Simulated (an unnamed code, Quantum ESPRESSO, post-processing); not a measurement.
# Thickness dependence of honeycomb BP, part 7 of 7

What does each added layer of honeycomb BP bring in screening, and what does it do to the gap?

Quantum ESPRESSO 7.5; plane-wave DFT, PBE, GBRV ultrasoft pseudopotentials; geometry by the unnamed code with PAW datasets.

So far. Step 14 (Band structure, 2 layers: no field): Along this path the valence top lies near K and the conduction bottom near K. Step 20 (Electrostatic potential, 3 layers): The slope in the vacuum is 0.100 eV/Å for an applied 0.10 V/Å, as it should be.

## 21. Bands along a path, 3 layers: no field

File n3.f0.bands.in:

```
&control
  prefix = 'n3.f0.bands'
  outdir = './out'
  pseudo_dir = './pseudo'
  calculation = 'bands'
  tefield = .true.
  dipfield = .true.
/
&system
  ibrav = 0
  nat = 6
  ntyp = 2
  ecutwfc = 40
  ecutrho = 200
  occupations = 'smearing'
  smearing = 'fd'
  degauss = 0.004
  edir = 3
  emaxpos = 0.97
  eopreg = 0.04
  eamp = 0.0
  nbnd = 16
/
&electrons
  conv_thr = 1e-07
  mixing_beta = 0.4
  electron_maxstep = 120
  mixing_mode = 'local-TF'
/
ATOMIC_SPECIES
  P   30.9738  p_pbe_v1.5.uspp.F.UPF
  B   10.8100  b_pbe_v1.4.uspp.F.UPF
CELL_PARAMETERS angstrom
  3.20210274302111 -0.00000000000000 -0.00000000000000
  -1.60105137151056 2.77310232098412 -0.00000000000000
  -0.00000000000000 -0.00000000000000 23.60000000000000
ATOMIC_POSITIONS crystal
  P   0.666666666667 0.333333333333 0.335588644264
  B   0.333333333333 0.666666666667 0.335563427116
  P   0.333333333333 0.666666666667 0.500084401400
  B   0.666666666667 0.333333333333 0.500095102937
  P   0.666666666667 0.333333333333 0.664328792597
  B   0.333333333333 0.666666666667 0.664339631686
K_POINTS crystal_b
4
  0.0000000000 0.0000000000 0.0000000000 12
  0.5000000000 0.0000000000 0.0000000000 12
  0.3333333333 0.3333333333 0.0000000000 12
  0.0000000000 0.0000000000 0.0000000000 1
```

Launch:

```
> cp -r out/n3.f0.save out/n3.f0.bands.save
> cp out/n3.f0.xml out/n3.f0.bands.xml
> OMP_NUM_THREADS=1 mpirun -n 2 pw.x -nk 2 -in n3.f0.bands.in > n3.f0.bands.out
```

The program printed:

```text
[banner, memory and clock lines left out]
Program PWSCF v.7.5 starts

          URL

     Presently no symmetry can be used with electric field

     Atomic positions and unit cell read from directory:
     ./out/n3.f0.bands.save/

     G-vector sticks info

     bravais-lattice index     =            0
     lattice parameter (alat)  =       6.0511  a.u.
     unit-cell volume          =    1414.1965 (a.u.)^3
     number of atoms/cell      =            6
     number of atomic types    =            2
     number of electrons       =        24.00
     number of Kohn-Sham states=           16
     kinetic-energy cutoff     =      40.0000  Ry
     charge density cutoff     =     200.0000  Ry
     Exchange-correlation=  SLA  PW   PBX  PBC
                           (   1   4   3   4   0   0   0)

     celldm(1)=   6.051097  celldm(2)=   0.000000  celldm(3)=   0.000000
     celldm(4)=   0.000000  celldm(5)=   0.000000  celldm(6)=   0.000000

     crystal axes: (cart. coord. in units of alat)
               a(1) = (   1.000000  -0.000000  -0.000000 )
               a(2) = (  -0.500000   0.866025  -0.000000 )
               a(3) = (  -0.000000  -0.000000   7.370157 )

     reciprocal axes: (cart. coord. in units 2 pi/alat)
               b(1) = (  1.000000  0.577350  0.000000 )
               b(2) = (  0.000000  1.154701  0.000000 )
               b(3) = (  0.000000  0.000000  0.135682 )

     PseudoPot. # 1 for P  read from file:
     ./pseudo/p_pbe_v1.5.uspp.F.UPF
     Pseudo is Ultrasoft + core correction, Zval =  5.0
     Generated by new atomic code, or converted to UPF format
     Using radial grid of  903 points,  6 beta functions with:
                l(1) =   0
                l(2) =   0
                l(3) =   1
                l(4) =   1
                l(5) =   2
                l(6) =   2
     Q(r) pseudized with  8 coefficients,  rinner =    1.300   1.300   1.300
                                                       1.300   1.300

     PseudoPot. # 2 for B  read from file:
     ./pseudo/b_pbe_v1.4.uspp.F.UPF
     Pseudo is Ultrasoft + core correction, Zval =  3.0
     Generated by new atomic code, or converted to UPF format
     Using radial grid of  781 points,  4 beta functions with:
                l(1) =   0
                l(2) =   0
                l(3) =   1
                l(4) =   1
     Q(r) pseudized with  8 coefficients,  rinner =    1.100   1.100   1.100

     atomic species   valence    mass     pseudopotential
     P                 5.00    30.97380     P ( 1.00)
     B                 3.00    10.81000     B ( 1.00)

     No symmetry found

   Cartesian axes

     site n.     atom                  positions (alat units)
         1        P      tau(   1) = (   0.5000000   0.2886751   2.4733410  )
         2        B      tau(   2) = (  -0.0000000   0.5773503   2.4731551  )
         3        P      tau(   3) = (  -0.0000000   0.5773503   3.6857006  )
         4        B      tau(   4) = (   0.5000000   0.2886751   3.6857794  )
         5        P      tau(   5) = (   0.5000000   0.2886751   4.8962075  )
         6        B      tau(   6) = (  -0.0000000   0.5773503   4.8962874  )

     number of k points=    37  Fermi-Dirac smearing, width (Ry)=  0.0040
                       cart. coord. in units 2pi/alat
        k(    1) = (   0.0000000   0.0000000   0.0000000), wk =   0.0540541
        k(    2) = (   0.0416667   0.0240563   0.0000000), wk =   0.0540541
        k(    3) = (   0.0833333   0.0481125   0.0000000), wk =   0.0540541
        k(    4) = (   0.1250000   0.0721688   0.0000000), wk =   0.0540541
        k(    5) = (   0.1666667   0.0962250   0.0000000), wk =   0.0540541
        k(    6) = (   0.2083333   0.1202813   0.0000000), wk =   0.0540541
        k(    7) = (   0.2500000   0.1443376   0.0000000), wk =   0.0540541
        k(    8) = (   0.2916667   0.1683938   0.0000000), wk =   0.0540541
        k(    9) = (   0.3333333   0.1924501   0.0000000), wk =   0.0540541
        k(   10) = (   0.3750000   0.2165064   0.0000000), wk =   0.0540541
        k(   11) = (   0.4166667   0.2405626   0.0000000), wk =   0.0540541
        k(   12) = (   0.4583333   0.2646189   0.0000000), wk =   0.0540541
        k(   13) = (   0.5000000   0.2886751   0.0000000), wk =   0.0540541
        k(   14) = (   0.4861111   0.3127314   0.0000000), wk =   0.0540541
        k(   15) = (   0.4722222   0.3367877   0.0000000), wk =   0.0540541
        k(   16) = (   0.4583333   0.3608439   0.0000000), wk =   0.0540541
        k(   17) = (   0.4444444   0.3849002   0.0000000), wk =   0.0540541
        k(   18) = (   0.4305556   0.4089564   0.0000000), wk =   0.0540541
        k(   19) = (   0.4166667   0.4330127   0.0000000), wk =   0.0540541
        k(   20) = (   0.4027778   0.4570690   0.0000000), wk =   0.0540541
        k(   21) = (   0.3888889   0.4811252   0.0000000), wk =   0.0540541
        k(   22) = (   0.3750000   0.5051815   0.0000000), wk =   0.0540541
        k(   23) = (   0.3611111   0.5292377   0.0000000), wk =   0.0540541
        k(   24) = (   0.3472222   0.5532940   0.0000000), wk =   0.0540541
        k(   25) = (   0.3333333   0.5773503   0.0000000), wk =   0.0540541
        k(   26) = (   0.3055556   0.5292377   0.0000000), wk =   0.0540541
        k(   27) = (   0.2777778   0.4811252   0.0000000), wk =   0.0540541
        k(   28) = (   0.2500000   0.4330127   0.0000000), wk =   0.0540541
        k(   29) = (   0.2222222   0.3849002   0.0000000), wk =   0.0540541
        k(   30) = (   0.1944444   0.3367877   0.0000000), wk =   0.0540541
        k(   31) = (   0.1666667   0.2886751   0.0000000), wk =   0.0540541
        k(   32) = (   0.1388889   0.2405626   0.0000000), wk =   0.0540541
        k(   33) = (   0.1111111   0.1924501   0.0000000), wk =   0.0540541
        k(   34) = (   0.0833333   0.1443376   0.0000000), wk =   0.0540541
        k(   35) = (   0.0555556   0.0962250   0.0000000), wk =   0.0540541
        k(   36) = (   0.0277778   0.0481125   0.0000000), wk =   0.0540541
        k(   37) = (   0.0000000   0.0000000   0.0000000), wk =   0.0540541

     Dense  grid:    67755 G-vectors     FFT dimensions: (  27,  27, 216)

     Smooth grid:    48251 G-vectors     FFT dimensions: (  25,  25, 180)

     The potential is recalculated from file :
     ./out/n3.f0.bands.save/charge-density

     negative rho (up, down):  1.513E-04 0.000E+00

     Adding external electric field

     Computed dipole along edir(3) :
        Dipole                0.0000 Ry au,          0.0000 Debye
        Dipole field          0.0000 Ry au,

        Potential amp.       -0.0000 Ry
        Total length         42.8136 bohr

[...]
c_bands:  1 eigenvalues not converged

     ethr =  4.17E-10,  avg # of iterations = 89.1

     End of band structure calculation

          k = 0.0000 0.0000 0.0000 (  5945 PWs)   bands (ev):

   -14.2627 -14.1633 -14.0782  -5.2608  -4.6320  -3.9204  -2.1248  -2.1248
    -2.0910  -2.0910  -2.0729  -2.0729   3.2672   3.8051   4.1941   4.2014

          k = 0.0417 0.0241 0.0000 (  5973 PWs)   bands (ev):

   -14.2360 -14.1367 -14.0517  -5.2314  -4.6031  -3.8923  -2.2683  -2.2327
    -2.2126  -2.1796  -2.1454  -2.1268   3.2952   3.8301   4.1417   4.2082

          k = 0.0833 0.0481 0.0000 (  5995 PWs)   bands (ev):

   -14.1560 -14.0570 -13.9724  -5.1433  -4.5167  -3.8081  -2.6666  -2.6261
    -2.6015  -2.3318  -2.2966  -2.2770   3.3752   3.8766   3.9987   4.0972

          k = 0.1250 0.0722 0.0000 (  5993 PWs)   bands (ev):

   -14.0231 -13.9248 -13.8409  -4.9970  -4.3733  -3.6686  -3.2480  -3.2012
    -3.1713  -2.5526  -2.5160  -2.4951   3.4801   3.7905   3.8070   3.9520

          k = 0.1667 0.0962 0.0000 (  6013 PWs)   bands (ev):

   -13.8384 -13.7411 -13.6582  -4.7936  -4.1761  -3.9400  -3.8904  -3.8525
    -3.4726  -2.8095  -2.7716  -2.7493   3.4584   3.5895   3.6266   3.9278

          k = 0.2083 0.1203 0.0000 (  6031 PWs)   bands (ev):

   -13.6033 -13.5074 -13.4257  -4.6948  -4.6428  -4.5965  -4.5276  -3.9164
    -3.2259  -3.0758  -3.0367  -3.0132   3.2588   3.3648   3.4332   4.1384

          k = 0.2500 0.1443 0.0000 (  6025 PWs)   bands (ev):

   -13.3204 -13.2262 -13.1463  -5.4671  -5.4060  -5.3601  -4.2189  -3.6102
    -3.3318  -3.2916  -3.2670  -2.9286   3.0362   3.1439   3.2285   4.2559

          k = 0.2917 0.1684 0.0000 (  6022 PWs)   bands (ev):

   -12.9936 -12.9017 -12.8241  -6.2331  -6.1682  -6.1190  -3.8554  -3.5637
    -3.5226  -3.4972  -3.2550  -2.5855   2.8290   2.9396   3.0360   3.4121

          k = 0.3333 0.1925 0.0000 (  6042 PWs)   bands (ev):

   -12.6301 -12.5413 -12.4668  -6.9696  -6.9022  -6.8505  -3.7625  -3.7208
    -3.6947  -3.4480  -2.8585  -2.2047   2.5806   2.6481   2.7792   2.8647

          k = 0.3750 0.2165 0.0000 (  6056 PWs)   bands (ev):

   -12.2431 -12.1588 -12.0888  -7.6521  -7.5837  -7.5312  -3.9222  -3.8799
    -3.8533  -3.0098  -2.4342  -1.8014   1.8249   2.3394   2.5199   2.6283

          k = 0.4167 0.2406 0.0000 (  6052 PWs)   bands (ev):

   -11.8602 -11.7830 -11.7203  -8.2436  -8.1773  -8.1267  -4.0386  -3.9960
    -3.9690  -2.5685  -2.0115  -1.4078   1.1546   1.6961   2.3083   2.4065

          k = 0.4583 0.2646 0.0000 (  6050 PWs)   bands (ev):

   -11.5427 -11.4762 -11.4249  -8.6759  -8.6163  -8.5717  -4.1094  -4.0666
    -4.0394  -2.1926  -1.6582  -1.0943   0.6535   1.2037   1.8448   2.3416

          k = 0.5000 0.2887 0.0000 (  6088 PWs)   bands (ev):

   -11.4080 -11.3492 -11.3062  -8.8413  -8.7877  -8.7484  -4.1331  -4.0902
    -4.0630  -2.0289  -1.5080  -0.9710   0.4580   1.0067   1.6600   2.3200

          k = 0.4861 0.3127 0.0000 (  6064 PWs)   bands (ev):

   -11.4005 -11.3419 -11.2990  -8.8350  -8.7814  -8.7423  -4.1860  -4.1423
    -4.1142  -2.0190  -1.4983  -0.9622   0.4591   1.0061   1.6575   2.3902

          k = 0.4722 0.3368 0.0000 (  6042 PWs)   bands (ev):

   -11.3784 -11.3201 -11.2777  -8.8160  -8.7627  -8.7240  -4.3374  -4.2913
    -4.2610  -1.9891  -1.4694  -0.9358   0.4618   1.0037   1.6494   2.5935

          k = 0.4583 0.3608 0.0000 (  6050 PWs)   bands (ev):

   -11.3418 -11.2843 -11.2426  -8.7848  -8.7322  -8.6940  -4.5686  -4.5193
    -4.4859  -1.9394  -1.4214  -0.8923   0.4651   0.9979   1.6341   2.9111

          k = 0.4444 0.3849 0.0000 (  6058 PWs)   bands (ev):

   -11.2915 -11.2351 -11.1945  -8.7424  -8.6906  -8.6533  -4.8565  -4.8037
    -4.7668  -1.8700  -1.3546  -0.8325   0.4668   0.9862   1.6091   3.3198

          k = 0.4306 0.4090 0.0000 (  6064 PWs)   bands (ev):

   -11.2285 -11.1737 -11.1346  -8.6900  -8.6396  -8.6035  -5.1786  -5.1223
    -5.0820  -1.7810  -1.2692  -0.7581   0.4644   0.9650   1.5714   3.7967

          k = 0.4167 0.4330 0.0000 (  6064 PWs)   bands (ev):

   -11.1543 -11.1016 -11.0648  -8.6298  -8.5812  -8.5469  -5.5149  -5.4553
    -5.4118  -1.6727  -1.1661  -0.6719   0.4554   0.9302   1.5171   4.3207

          k = 0.4028 0.4571 0.0000 (  6080 PWs)   bands (ev):

   -11.0713 -11.0215 -10.9877  -8.5651  -8.5191  -8.4872  -5.8472  -5.7848
    -5.7385  -1.5455  -1.0462  -0.5796   0.4392   0.8772   1.4421   4.8713

          k = 0.3889 0.4811 0.0000 (  6094 PWs)   bands (ev):

   -10.9827 -10.9369 -10.9072  -8.5009  -8.4584  -8.4301  -6.1582  -6.0932
    -6.0444  -1.3999  -0.9116  -0.4925   0.4200   0.8024   1.3430   5.4224

          k = 0.3750 0.5052 0.0000 (  6102 PWs)   bands (ev):

   -10.8935 -10.8532 -10.8291  -8.4442  -8.4067  -8.3831  -6.4288  -6.3615
    -6.3105  -1.2371  -0.7664  -0.4326   0.4140   0.7049   1.2177   5.3444

          k = 0.3611 0.5292 0.0000 (  6094 PWs)   bands (ev):

   -10.8112 -10.7783 -10.7618  -8.4029  -8.3721  -8.3550  -6.6384  -6.5691
    -6.5162  -1.0587  -0.6195  -0.4329   0.4497   0.5906   1.0664   5.1717

          k = 0.3472 0.5533 0.0000 (  6102 PWs)   bands (ev):

   -10.7465 -10.7231 -10.7164  -8.3820  -8.3591  -8.3495  -6.7684  -6.6978
    -6.6435  -0.8686  -0.5159  -0.4927   0.4812   0.5484   0.8938   5.0664

          k = 0.3333 0.5774 0.0000 (  6084 PWs)   bands (ev):

   -10.7170 -10.7028 -10.7014  -8.3771  -8.3593  -8.3546  -6.8108  -6.7397
    -6.6850  -0.6824  -0.6673  -0.4353   0.4287   0.6859   0.7307   5.0321

          k = 0.3056 0.5292 0.0000 (  6100 PWs)   bands (ev):

   -10.8484 -10.8089 -10.7856  -8.3400  -8.3052  -8.2844  -6.6721  -6.6025
    -6.5493  -1.1404  -0.6795  -0.4046   0.4515   0.6653   1.1468   5.1562

          k = 0.2778 0.4811 0.0000 (  6092 PWs)   bands (ev):

   -11.1877 -11.1251 -11.0774  -8.1158  -8.0631  -8.0256  -6.3419  -6.2753
    -6.2250  -1.7042  -1.1805  -0.6477   0.7358   1.1762   1.6932   5.4843

          k = 0.2500 0.4330 0.0000 (  6078 PWs)   bands (ev):

   -11.6407 -11.5645 -11.5027  -7.6984  -7.6374  -7.5922  -5.9044  -5.8411
    -5.7940  -2.2940  -1.7400  -1.1414   1.3332   1.8052   2.3230   5.6208

          k = 0.2222 0.3849 0.0000 (  6042 PWs)   bands (ev):

   -12.1237 -12.0398 -11.9702  -7.1459  -7.0825  -7.0350  -5.4005  -5.3407
    -5.2971  -2.8678  -2.2935  -1.6622   2.0451   2.5154   3.0237   5.1351

          k = 0.1944 0.3368 0.0000 (  6032 PWs)   bands (ev):

   -12.5902 -12.5014 -12.4268  -6.5002  -6.4372  -6.3901  -4.8554  -4.7996
    -4.7597  -3.4012  -2.8117  -2.1578   2.8332   3.2907   3.7842   4.6955

          k = 0.1667 0.2887 0.0000 (  6028 PWs)   bands (ev):

   -13.0158 -12.9236 -12.8457  -5.7876  -5.7269  -5.6815  -4.2918  -4.2402
    -4.2045  -3.8794  -3.2781  -2.6072   3.6788   4.0976   4.3341   4.4512

          k = 0.1389 0.2406 0.0000 (  6030 PWs)   bands (ev):

   -13.3878 -13.2931 -13.2127  -5.0301  -4.9731  -4.9305  -4.2931  -3.7353
    -3.6876  -3.6826  -3.6560  -2.9989   4.0119   4.1851   4.2530   4.5124

          k = 0.1111 0.1925 0.0000 (  6020 PWs)   bands (ev):

   -13.6986 -13.6020 -13.5199  -4.6399  -4.2545  -4.1978  -4.1646  -4.0153
    -3.3259  -3.2144  -3.1715  -3.1445   3.7757   4.0203   4.0849   4.2194

          k = 0.0833 0.1443 0.0000 (  6008 PWs)   bands (ev):

   -13.9437 -13.8459 -13.7624  -4.9096  -4.2877  -3.5869  -3.4916  -3.4413
    -3.4115  -2.7641  -2.7252  -2.7019   3.5758   3.9438   4.0201   4.0819

          k = 0.0556 0.0962 0.0000 (  6002 PWs)   bands (ev):

   -14.1205 -14.0217 -13.9373  -5.1043  -4.4783  -3.7707  -2.8118  -2.7698
    -2.7438  -2.4170  -2.3810  -2.3605   3.4119   3.9066   4.0480   4.1008

          k = 0.0278 0.0481 0.0000 (  5977 PWs)   bands (ev):

   -14.2271 -14.1278 -14.0429  -5.2216  -4.5935  -3.8829  -2.3134  -2.2771
    -2.2565  -2.1990  -2.1647  -2.1459   3.3044   3.8380   4.1360   4.1997

          k = 0.0000 0.0000 0.0000 (  5945 PWs)   bands (ev):

   -14.2627 -14.1633 -14.0782  -5.2608  -4.6320  -3.9204  -2.1248  -2.1248
    -2.0910  -2.0910  -2.0729  -2.0729   3.2672   3.8051   4.1941   4.1941

     XML data file, pseudopotentials, collected wavefunctions

```

Numbers from this step:

| Property | Result |
| --- | --- |
| dipole along the normal | 0 e·Å |
| valence top, on the run's zero | -0.4046 eV |
| conduction bottom, on the run's zero | 0.4140 eV |
| gap by band count | 0.8186 eV |

Band numbers count within the set of bands kept for display. Electronic bands along the path, in eV, zero at the highest filled level of the SCF mesh; v1 is the highest filled band, c1 the lowest empty one:

```csv
point,v4,v3,v2,v1,c1,c2,c3,c4
Γ,-1.66,-1.66,-1.64,-1.64,3.70,4.24,4.63,4.64
halfway,-2.90,-2.86,-2.83,-2.49,3.47,3.58,3.66,4.69
M,-3.63,-1.59,-1.07,-0.54,0.89,1.44,2.10,2.76
halfway,-4.98,-1.24,-0.73,-0.24,0.89,1.37,1.95,4.76
K,-6.25,-0.25,-0.23,0.00,0.86,1.12,1.17,5.47
halfway,-3.77,-3.44,-2.84,-2.17,4.11,4.53,4.77,4.89
Γ,-1.66,-1.66,-1.64,-1.64,3.70,4.24,4.63,4.63
```

Along this path the valence top lies near K and the conduction bottom near K.

## 22. Polarisability from the dipole between 0 and 0.1 V/A, 3 layers

Numbers from this step:

```
change of slope in the vacuum : 0.09999 eV/Å
polarisability a cell         : 6.245 Å³
sheet polarisability 4πα/A    : 8.838 Å
```

The change of the potential energy, second field less first by z:

```csv
z (Å),"change of the potential energy, second field less first (eV)"
0.0,-0.369
0.5,-0.688
1.0,-0.638
1.5,-0.588
2.0,-0.538
2.5,-0.488
3.0,-0.438
3.5,-0.388
4.0,-0.338
4.5,-0.288
5.0,-0.239
5.5,-0.191
6.0,-0.146
6.5,-0.110
7.0,-0.0891
7.5,-0.0835
8.0,-0.0809
8.5,-0.0780
9.0,-0.0715
9.5,-0.0554
10.0,-0.0336
10.5,-0.0142
11.0,-0.00380
11.5,-0.00120
12.0,8.6e-4
12.5,0.00293
13.0,0.0113
13.5,0.0293
14.0,0.0511
14.5,0.0685
15.0,0.0764
15.5,0.0792
16.0,0.0820
16.5,0.0860
17.0,0.104
17.5,0.138
18.0,0.182
18.5,0.229
19.0,0.279
19.5,0.328
20.0,0.378
20.5,0.428
21.0,0.478
21.5,0.528
22.0,0.578
22.5,0.628
23.0,0.509
```

## 23. The series side by side

All levels:

```csv
level,sheet polarisability (Å),gap without a field (eV),vacuum over the valence top of the mesh (eV)
1 layer,2.662,0.904,5.125
2 layers,5.677,0.8722,5.271
3 layers,8.838,0.8186,5.154
```

## 24. Worked from the printed numbers

From 2 to 3 layers, over the growth of the distance between the outermost mean planes: (8.838 − 5.677) Å / 3.851 Å = 0.821 = 1 − 1/ε, so ε = 5.6.

## 25. Outcome

```
4πα/A of 1 layer                         : 2.66 Å
gap along the path, 1 layer              : 0.90 eV
Kohn-Sham ionisation potential, 1 layer  : 5.12 eV
4πα/A of 2 layers                        : 5.68 Å
gap along the path, 2 layers             : 0.87 eV
Kohn-Sham ionisation potential, 2 layers : 5.14 eV
4πα/A of 3 layers                        : 8.84 Å
gap along the path, 3 layers             : 0.82 eV
Kohn-Sham ionisation potential, 3 layers : 5.12 eV
```

The sheet polarisability 4πα/A grows as 2.66, 5.68 and 8.84 Å for 1, 2 and 3 layers (PBE, GBRV ultrasoft). The last layer adds 3.85 Å between the outermost mean planes and 3.16 Å of 4πα/A; 1 − 1/ε = 0.821 gives ε = 5.6 along the normal for the stacked crystal at this spacing. The gap runs 0.90, 0.87 and 0.82 eV. The single layer was relaxed under plain PBE (a = 3.214 Å), the stacks with a dispersion correction (a = 3.203 Å for two layers), so the first step mixes stacking with a strain of -0.3 %. The nearest atoms of neighbouring layers lie 3.88 Å apart. With 1 − 1/ε so near one, ε is touchy: 0.1 Å more spacing would give ε = 5.0. On the path the edges lie as follows: K to K for 1, near K to near K for 2 and near K to near K for 3 (valence top to conduction bottom, by number of layers). One stacking was chosen. The ions are clamped in the field. Semilocal gaps are too small and shrink less with thickness than quasiparticle gaps, which also feel the screening by neighbours.

[Logs are printed without paths, hosts, clocks, repeated set-up lines and the standing remarks that a program may print on its own settings, such as how far it seeks lower states.]

[Hosts, paths, dates, database ids (printed as entryN), source tags and the programs' standing remarks are cut or masked in the printed files.]

[Maps of the electrostatic potential energy from the unnamed code leave out the sawtooth potential of an applied field or a dipole correction, so their vacuum need not be flat; planar profiles and work functions include it.]
